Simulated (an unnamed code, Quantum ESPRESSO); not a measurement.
# honeycomb InP, 1 layer: response to a perpendicular field, part 3 of 7

Aim: how honeycomb InP, 1 layer screens a field along its normal, and what the field does to its bands.

Quantum ESPRESSO 7.5; plane-wave DFT, RPBE, GBRV ultrasoft pseudopotentials made under PBE; geometry and cross-check by the unnamed code with PAW datasets.

So far. Step 3 (Self-consistent run: no field): The run needed 11 iterations to bring the estimated error under 1e-09 Ry; the largest force on any atom, held or free, is 0.04 eV/Å. Step 4 (Potential by pp.x): The vacuum is flat to 0.1 meV/Å, so its level is well defined. Inside the slab the curve depends on the local part of the pseudopotentials; only the vacuum level has a meaning of its own.

## 5. Bands along a path: no field

The density is frozen and the levels are solved along a path.

f0.bands.in

```
&control
  prefix = 'f0.bands'
  outdir = './out'
  pseudo_dir = './pseudo'
  calculation = 'bands'
  tefield = .true.
  dipfield = .true.
/
&system
  ibrav = 0
  nat = 2
  ntyp = 2
  ecutwfc = 40
  ecutrho = 200
  input_dft = 'rpbe'
  occupations = 'smearing'
  smearing = 'fd'
  degauss = 0.004
  edir = 3
  emaxpos = 0.97
  eopreg = 0.04
  eamp = 0.0
  nbnd = 15
/
&electrons
  conv_thr = 1e-07
  mixing_beta = 0.4
  electron_maxstep = 120
  mixing_mode = 'local-TF'
/
ATOMIC_SPECIES
  P   30.9738  p_pbe_v1.5.uspp.F.UPF
  In  114.8180  in_pbe_v1.4.uspp.F.UPF
CELL_PARAMETERS angstrom
  4.22032262281796 0.00000000000000 -0.00000000000000
  -2.11016131140898 3.65490660352653 -0.00000000000000
  -0.00000000000000 -0.00000000000000 17.50000000000000
ATOMIC_POSITIONS crystal
  P   0.666666666667 0.333333333333 0.485775125302
  In  0.333333333333 0.666666666667 0.514224874698
K_POINTS crystal_b
4
  0.0000000000 0.0000000000 0.0000000000 14
  0.5000000000 0.0000000000 0.0000000000 14
  0.3333333333 0.3333333333 0.0000000000 14
  0.0000000000 0.0000000000 0.0000000000 1
```

Started as:

```console
$ cp -r out/f0.save out/f0.bands.save
$ cp out/f0.xml out/f0.bands.xml
$ OMP_NUM_THREADS=1 mpirun -n 2 pw.x -nk 2 -in f0.bands.in > f0.bands.out
```

Log:

```text
[banner, memory and clock lines left out]
Program PWSCF v.7.5 starts

          URL

     Presently no symmetry can be used with electric field

     IMPORTANT: XC functional enforced from input :
     Exchange-correlation= RPBE
                           (   1   4  44   4   0   0   0)
     Any further DFT definition will be discarded
     Please, verify this is what you really want

     Atomic positions and unit cell read from directory:
     ./out/f0.bands.save/

     G-vector sticks info

     bravais-lattice index     =            0
     lattice parameter (alat)  =       7.9753  a.u.
     unit-cell volume          =    1821.6150 (a.u.)^3
     number of atoms/cell      =            2
     number of atomic types    =            2
     number of electrons       =        18.00
     number of Kohn-Sham states=           15
     kinetic-energy cutoff     =      40.0000  Ry
     charge density cutoff     =     200.0000  Ry
     Exchange-correlation= RPBE
                           (   1   4  44   4   0   0   0)

     celldm(1)=   7.975254  celldm(2)=   0.000000  celldm(3)=   0.000000
     celldm(4)=   0.000000  celldm(5)=   0.000000  celldm(6)=   0.000000

     crystal axes: (cart. coord. in units of alat)
               a(1) = (   1.000000   0.000000  -0.000000 )
               a(2) = (  -0.500000   0.866025  -0.000000 )
               a(3) = (  -0.000000  -0.000000   4.146602 )

     reciprocal axes: (cart. coord. in units 2 pi/alat)
               b(1) = (  1.000000  0.577350  0.000000 )
               b(2) = (  0.000000  1.154701  0.000000 )
               b(3) = (  0.000000  0.000000  0.241161 )

     PseudoPot. # 1 for P  read from file:
     ./pseudo/p_pbe_v1.5.uspp.F.UPF
     Pseudo is Ultrasoft + core correction, Zval =  5.0
     Generated by new atomic code, or converted to UPF format
     Using radial grid of  903 points,  6 beta functions with:
                l(1) =   0
                l(2) =   0
                l(3) =   1
                l(4) =   1
                l(5) =   2
                l(6) =   2
     Q(r) pseudized with  8 coefficients,  rinner =    1.300   1.300   1.300
                                                       1.300   1.300

     PseudoPot. # 2 for In read from file:
     ./pseudo/in_pbe_v1.4.uspp.F.UPF
     Pseudo is Ultrasoft + core correction, Zval = 13.0
     Generated by new atomic code, or converted to UPF format
     Using radial grid of  889 points,  6 beta functions with:
                l(1) =   0
                l(2) =   0
                l(3) =   1
                l(4) =   1
                l(5) =   2
                l(6) =   2
     Q(r) pseudized with  6 coefficients,  rinner =    1.400   1.400   1.400
                                                       1.400   1.400

     atomic species   valence    mass     pseudopotential
     P                 5.00    30.97380     P ( 1.00)
     In               13.00   114.81800     In( 1.00)

     No symmetry found

   Cartesian axes

     site n.     atom                  positions (alat units)
         1        P      tau(   1) = (   0.5000000   0.2886751   2.0143163  )
         2        In     tau(   2) = (  -0.0000000   0.5773503   2.1322861  )

     number of k points=    43  Fermi-Dirac smearing, width (Ry)=  0.0040
                       cart. coord. in units 2pi/alat
        k(    1) = (   0.0000000   0.0000000   0.0000000), wk =   0.0465116
        k(    2) = (   0.0357143   0.0206197   0.0000000), wk =   0.0465116
        k(    3) = (   0.0714286   0.0412393   0.0000000), wk =   0.0465116
        k(    4) = (   0.1071429   0.0618590   0.0000000), wk =   0.0465116
        k(    5) = (   0.1428571   0.0824786   0.0000000), wk =   0.0465116
        k(    6) = (   0.1785714   0.1030983   0.0000000), wk =   0.0465116
        k(    7) = (   0.2142857   0.1237179   0.0000000), wk =   0.0465116
        k(    8) = (   0.2500000   0.1443376   0.0000000), wk =   0.0465116
        k(    9) = (   0.2857143   0.1649572   0.0000000), wk =   0.0465116
        k(   10) = (   0.3214286   0.1855769   0.0000000), wk =   0.0465116
        k(   11) = (   0.3571429   0.2061965   0.0000000), wk =   0.0465116
        k(   12) = (   0.3928571   0.2268162   0.0000000), wk =   0.0465116
        k(   13) = (   0.4285714   0.2474358   0.0000000), wk =   0.0465116
        k(   14) = (   0.4642857   0.2680555   0.0000000), wk =   0.0465116
        k(   15) = (   0.5000000   0.2886751   0.0000000), wk =   0.0465116
        k(   16) = (   0.4880952   0.3092948   0.0000000), wk =   0.0465116
        k(   17) = (   0.4761905   0.3299144   0.0000000), wk =   0.0465116
        k(   18) = (   0.4642857   0.3505341   0.0000000), wk =   0.0465116
        k(   19) = (   0.4523810   0.3711537   0.0000000), wk =   0.0465116
        k(   20) = (   0.4404762   0.3917734   0.0000000), wk =   0.0465116
        k(   21) = (   0.4285714   0.4123930   0.0000000), wk =   0.0465116
        k(   22) = (   0.4166667   0.4330127   0.0000000), wk =   0.0465116
        k(   23) = (   0.4047619   0.4536324   0.0000000), wk =   0.0465116
        k(   24) = (   0.3928571   0.4742520   0.0000000), wk =   0.0465116
        k(   25) = (   0.3809524   0.4948717   0.0000000), wk =   0.0465116
        k(   26) = (   0.3690476   0.5154913   0.0000000), wk =   0.0465116
        k(   27) = (   0.3571429   0.5361110   0.0000000), wk =   0.0465116
        k(   28) = (   0.3452381   0.5567306   0.0000000), wk =   0.0465116
        k(   29) = (   0.3333333   0.5773503   0.0000000), wk =   0.0465116
        k(   30) = (   0.3095238   0.5361110   0.0000000), wk =   0.0465116
        k(   31) = (   0.2857143   0.4948717   0.0000000), wk =   0.0465116
        k(   32) = (   0.2619048   0.4536324   0.0000000), wk =   0.0465116
        k(   33) = (   0.2380952   0.4123930   0.0000000), wk =   0.0465116
        k(   34) = (   0.2142857   0.3711537   0.0000000), wk =   0.0465116
        k(   35) = (   0.1904762   0.3299144   0.0000000), wk =   0.0465116
        k(   36) = (   0.1666667   0.2886751   0.0000000), wk =   0.0465116
        k(   37) = (   0.1428571   0.2474358   0.0000000), wk =   0.0465116
        k(   38) = (   0.1190476   0.2061965   0.0000000), wk =   0.0465116
        k(   39) = (   0.0952381   0.1649572   0.0000000), wk =   0.0465116
        k(   40) = (   0.0714286   0.1237179   0.0000000), wk =   0.0465116
        k(   41) = (   0.0476190   0.0824786   0.0000000), wk =   0.0465116
        k(   42) = (   0.0238095   0.0412393   0.0000000), wk =   0.0465116
        k(   43) = (   0.0000000   0.0000000   0.0000000), wk =   0.0465116

     Dense  grid:    86843 G-vectors     FFT dimensions: (  36,  36, 150)

[...]
-3.3626  -0.7070   0.7824   1.9085   2.1687   2.4225   2.7760

          k = 0.1786 0.1031 0.0000 (  7756 PWs)   bands (ev):

   -16.9880 -16.8687 -16.8478 -16.7749 -16.7616 -12.6382  -5.3275  -4.1256
    -3.5013  -0.5156   0.8123   1.9383   2.2911   2.5647   3.0887

          k = 0.2143 0.1237 0.0000 (  7778 PWs)   bands (ev):

   -16.9856 -16.8707 -16.8439 -16.7770 -16.7580 -12.5278  -5.7181  -4.0793
    -3.6455  -0.4067   0.7870   2.0118   2.4451   2.7616   3.1638

          k = 0.2500 0.1443 0.0000 (  7750 PWs)   bands (ev):

   -16.9840 -16.8718 -16.8402 -16.7789 -16.7536 -12.4023  -6.1282  -3.9814
    -3.7875  -0.3708   0.7138   2.0910   2.6300   2.9936   3.3484

          k = 0.2857 0.1650 0.0000 (  7778 PWs)   bands (ev):

   -16.9834 -16.8723 -16.8371 -16.7810 -16.7488 -12.2652  -6.5300  -3.9210
    -3.8555  -0.3912   0.6054   2.1778   2.8428   3.2146   3.6695

          k = 0.3214 0.1856 0.0000 (  7796 PWs)   bands (ev):

   -16.9837 -16.8719 -16.8346 -16.7828 -16.7438 -12.1215  -6.9071  -4.0411
    -3.7146  -0.4504   0.4744   2.2938   3.0818   3.4341   4.0598

          k = 0.3571 0.2062 0.0000 (  7790 PWs)   bands (ev):

   -16.9847 -16.8709 -16.8326 -16.7843 -16.7388 -11.9784  -7.2465  -4.1440
    -3.5694  -0.5333   0.3373   2.4495   3.3466   3.6647   4.4091

          k = 0.3929 0.2268 0.0000 (  7798 PWs)   bands (ev):

   -16.9860 -16.8698 -16.8312 -16.7855 -16.7345 -11.8456  -7.5348  -4.2268
    -3.4313  -0.6263   0.2129   2.6422   3.6351   3.8908   4.5270

          k = 0.4286 0.2474 0.0000 (  7806 PWs)   bands (ev):

   -16.9872 -16.8687 -16.8303 -16.7863 -16.7313 -11.7355  -7.7574  -4.2873
    -3.3145  -0.7142   0.1164   2.8595   3.9265   4.0398   4.5003

          k = 0.4643 0.2681 0.0000 (  7798 PWs)   bands (ev):

   -16.9882 -16.8679 -16.8297 -16.7867 -16.7290 -11.6617  -7.8993  -4.3242
    -3.2348  -0.7786   0.0564   3.0703   3.9071   4.3005   4.6182

          k = 0.5000 0.2887 0.0000 (  7782 PWs)   bands (ev):

   -16.9884 -16.8676 -16.8295 -16.7868 -16.7283 -11.6356  -7.9482  -4.3366
    -3.2064  -0.8025   0.0362   3.1782   3.8177   4.5835   4.6995

          k = 0.4881 0.3093 0.0000 (  7798 PWs)   bands (ev):

   -16.9881 -16.8678 -16.8297 -16.7868 -16.7285 -11.6333  -7.9473  -4.3607
    -3.2008  -0.7926   0.0585   3.1799   3.8211   4.5635   4.6918

          k = 0.4762 0.3299 0.0000 (  7792 PWs)   bands (ev):

   -16.9871 -16.8681 -16.8299 -16.7866 -16.7289 -11.6263  -7.9448  -4.4294
    -3.1853  -0.7666   0.1265   3.1846   3.8310   4.4830   4.6811

          k = 0.4643 0.3505 0.0000 (  7794 PWs)   bands (ev):

   -16.9854 -16.8687 -16.8303 -16.7863 -16.7297 -11.6149  -7.9408  -4.5341
    -3.1624  -0.7331   0.2424   3.1907   3.8471   4.3474   4.6853

          k = 0.4524 0.3712 0.0000 (  7812 PWs)   bands (ev):

   -16.9832 -16.8695 -16.8310 -16.7859 -16.7309 -11.5994  -7.9359  -4.6637
    -3.1348  -0.7006   0.4056   3.1950   3.8675   4.1950   4.6978

          k = 0.4405 0.3918 0.0000 (  7798 PWs)   bands (ev):

   -16.9805 -16.8705 -16.8316 -16.7853 -16.7321 -11.5802  -7.9306  -4.8079
    -3.1041  -0.6740   0.6112   3.1918   3.8864   4.0572   4.7112

          k = 0.4286 0.4124 0.0000 (  7780 PWs)   bands (ev):

   -16.9774 -16.8716 -16.8322 -16.7847 -16.7335 -11.5580  -7.9257  -4.9574
    -3.0714  -0.6550   0.8508   3.1730   3.8708   3.9848   4.7210

          k = 0.4167 0.4330 0.0000 (  7792 PWs)   bands (ev):

   -16.9742 -16.8728 -16.8329 -16.7840 -16.7350 -11.5335  -7.9220  -5.1046
    -3.0375  -0.6433   1.1146   3.1304   3.8125   3.9984   4.7254

          k = 0.4048 0.4536 0.0000 (  7780 PWs)   bands (ev):

   -16.9710 -16.8741 -16.8335 -16.7833 -16.7366 -11.5076  -7.9203  -5.2429
    -3.0032  -0.6379   1.3921   3.0634   3.7763   4.0358   4.7268

          k = 0.3929 0.4743 0.0000 (  7780 PWs)   bands (ev):

   -16.9679 -16.8753 -16.8341 -16.7826 -16.7381 -11.4815  -7.9213  -5.3670
    -2.9696  -0.6381   1.6717   2.9813   3.7678   4.0835   4.7320

          k = 0.3810 0.4949 0.0000 (  7808 PWs)   bands (ev):

   -16.9652 -16.8764 -16.8347 -16.7821 -16.7395 -11.4565  -7.9251  -5.4726
    -2.9380  -0.6425   1.9399   2.8962   3.7756   4.1445   4.7503

          k = 0.3690 0.5155 0.0000 (  7808 PWs)   bands (ev):

   -16.9630 -16.8773 -16.8351 -16.7815 -16.7406 -11.4341  -7.9315  -5.5565
    -2.9099  -0.6499   2.1802   2.8163   3.7925   4.2254   4.7868

          k = 0.3571 0.5361 0.0000 (  7802 PWs)   bands (ev):

   -16.9613 -16.8779 -16.8354 -16.7811 -16.7414 -11.4160  -7.9391  -5.6168
    -2.8872  -0.6582   2.3754   2.7445   3.8183   4.3287   4.8284

          k = 0.3452 0.5567 0.0000 (  7794 PWs)   bands (ev):

   -16.9604 -16.8782 -16.8356 -16.7808 -16.7419 -11.4039  -7.9459  -5.6526
    -2.8721  -0.6653   2.5145   2.6790   3.8511   4.4384   4.7889

          k = 0.3333 0.5774 0.0000 (  7782 PWs)   bands (ev):

   -16.9600 -16.8784 -16.8356 -16.7807 -16.7420 -11.3995  -7.9489  -5.6643
    -2.8666  -0.6682   2.5870   2.6291   3.8705   4.4896   4.7463

          k = 0.3095 0.5361 0.0000 (  7794 PWs)   bands (ev):

   -16.9611 -16.8781 -16.8354 -16.7810 -16.7415 -11.4198  -7.9299  -5.6208
    -2.8917  -0.6512   2.4421   2.7126   3.7416   4.4447   4.6185

          k = 0.2857 0.4949 0.0000 (  7794 PWs)   bands (ev):

   -16.9637 -16.8777 -16.8349 -16.7817 -16.7406 -11.4847  -7.8563  -5.5015
    -2.9710  -0.5911   2.2390   2.7717   3.4857   4.0940   4.6699

          k = 0.2619 0.4536 0.0000 (  7812 PWs)   bands (ev):

   -16.9669 -16.8775 -16.8343 -16.7824 -16.7400 -11.5936  -7.7120  -5.3231
    -3.1002  -0.4860   2.0187   2.7072   3.3675   3.6967   4.3917

          k = 0.2381 0.4124 0.0000 (  7806 PWs)   bands (ev):

   -16.9702 -16.8774 -16.8339 -16.7827 -16.7406 -11.7375  -7.4934  -5.1006
    -3.2652  -0.3496   1.8012   2.4851   3.2881   3.4907   4.0471

          k = 0.2143 0.3712 0.0000 (  7808 PWs)   bands (ev):

   -16.9732 -16.8773 -16.8341 -16.7824 -16.7426 -11.9033  -7.2056  -4.8466
    -3.4491  -0.2077   1.5988   2.2347   2.9765   3.5001   3.7913

          k = 0.1905 0.3299 0.0000 (  7802 PWs)   bands (ev):

   -16.9760 -16.8769 -16.8352 -16.7815 -16.7460 -12.0777  -6.8582  -4.5730
    -3.6358  -0.0960   1.4202   2.0200   2.7060   3.2855   3.5621

          k = 0.1667 0.2887 0.0000 (  7806 PWs)   bands (ev):

   -16.9788 -16.8758 -16.8373 -16.7801 -16.7504 -12.2496  -6.4624  -4.2918
    -3.8111  -0.0548   1.2688   1.8670   2.4956   3.0365   3.3371

          k = 0.1429 0.2474 0.0000 (  7776 PWs)   bands (ev):

   -16.9818 -16.8738 -16.8405 -16.7782 -16.7550 -12.4103  -6.0322  -4.0299
    -3.9470  -0.1118   1.1354   1.7887   2.3450   2.8142   3.1631

          k = 0.1190 0.2062 0.0000 (  7778 PWs)   bands (ev):

   -16.9853 -16.8713 -16.8446 -16.7762 -16.7593 -12.5538  -5.5891  -4.0811
    -3.7434  -0.2678   1.0059   1.7807   2.2366   2.6270   3.0563

          k = 0.0952 0.1650 0.0000 (  7746 PWs)   bands (ev):

   -16.9888 -16.8682 -16.8491 -16.7739 -16.7629 -12.6756  -5.1797  -4.1067
    -3.5107  -0.5089   0.8786   1.8261   2.1461   2.4749   2.9713

          k = 0.0714 0.1237 0.0000 (  7734 PWs)   bands (ev):

   -16.9924 -16.8651 -16.8534 -16.7720 -16.7657 -12.7728  -4.9029  -3.9623
    -3.3169  -0.8220   0.7633   1.9075   2.0654   2.3559   2.6701

          k = 0.0476 0.0825 0.0000 (  7696 PWs)   bands (ev):

   -16.9953 -16.8624 -16.8569 -16.7704 -16.7676 -12.8434  -4.8034  -3.6241
    -3.1723  -1.1869   0.6715   1.9817   2.0233   2.2686   2.3799

          k = 0.0238 0.0412 0.0000 (  7664 PWs)   bands (ev):

   -16.9973 -16.8606 -16.8591 -16.7694 -16.7686 -12.8862  -4.7858  -3.2439
    -3.0833  -1.5449   0.6127   1.9484   2.1003   2.2035   2.2105

          k = 0.0000 0.0000 0.0000 (  7687 PWs)   bands (ev):

   -16.9981 -16.8600 -16.8600 -16.7691 -16.7691 -12.9005  -4.7851  -3.0533
    -3.0533  -1.7240   0.5925   1.9329   2.1459   2.1459   2.1791

     XML data file, pseudopotentials, collected wavefunctions

Note: The following floating-point exceptions are signalling: IEEE_UNDERFLOW_FLAG
Note: The following floating-point exceptions are signalling: IEEE_UNDERFLOW_FLAG
[key lines of the parts left out:]
Dipole field          0.0012 Ry au,
```

Band numbers count within the set of bands kept for display. Electronic bands along the path, in eV, zero at the highest filled level of the SCF mesh; v1 is the highest filled band, c1 the lowest empty one:

```
  point     v3     v2     v1    c1    c2    c3    c4
      Γ  -1.92  -0.19  -0.19  1.14  3.46  4.80  5.01
halfway  -3.26  -1.11  -0.92  2.50  3.58  4.96  5.50
      M  -5.08  -1.47  -0.34  2.06  2.90  6.04  6.68
halfway  -5.06  -2.24  -0.17  2.22  3.98  6.00  6.68
      K  -5.08  -2.80   0.00  2.20  5.45  5.50  6.74
halfway  -3.60  -1.43  -0.94  2.81  4.14  4.73  5.36
      Γ  -1.92  -0.19  -0.19  1.14  3.46  4.80  5.01
```

The electronic bands as a text plot (rows in eV, shown from -5.1 to 5.0 only):

```
    4.8 |++++++++++++                         +++  ++++++++++++++
    4.4 |                           ++           +++
    4.0 |                          +                +++++
    3.6 |++++++++++++            ++                      ++++++++
    3.1 |            ++++++    ++
    2.7 |                  ++++                ++++++++++
    2.3 |     +++++++++++++    ++++++++++++++++          ++
    1.9 |    +             ++++                            +++
    1.5 | +++                                                 ++
    1.0 |+                                                      +
    0.6 |
    0.2 |                               **
   -0.2 |*****             *************  *******            ****
   -0.7 |  ** *****  ******                      ***     *****
   -1.1 |    ***********                            *********
   -1.5 |               ********                    **
   -1.9 |*****                  ***              ***       ******
   -2.3 |     ***                  ***        ***        **
   -2.8 |        **                   ********          *
   -3.2 |          *                                  **
   -3.6 |           *                               **
   -4.0 |            **                            *
   -4.4 |              *                       ****
   -4.9 |               ***********************
         Γ                   M           K                      Γ
```

Along this path the valence top lies at K and the conduction bottom at Γ.

(Continued in part 4 of 7.)

[Logs are printed without paths, hosts, clocks, repeated set-up lines and the standing remarks that a program may print on its own settings, such as how far it seeks lower states.]

[Hosts, paths, dates, database ids (printed as entryN), source tags and the programs' standing remarks are cut or masked in the printed files.]

[Maps of the electrostatic potential energy from the unnamed code leave out the sawtooth potential of an applied field or a dipole correction, so their vacuum need not be flat; planar profiles and work functions include it.]
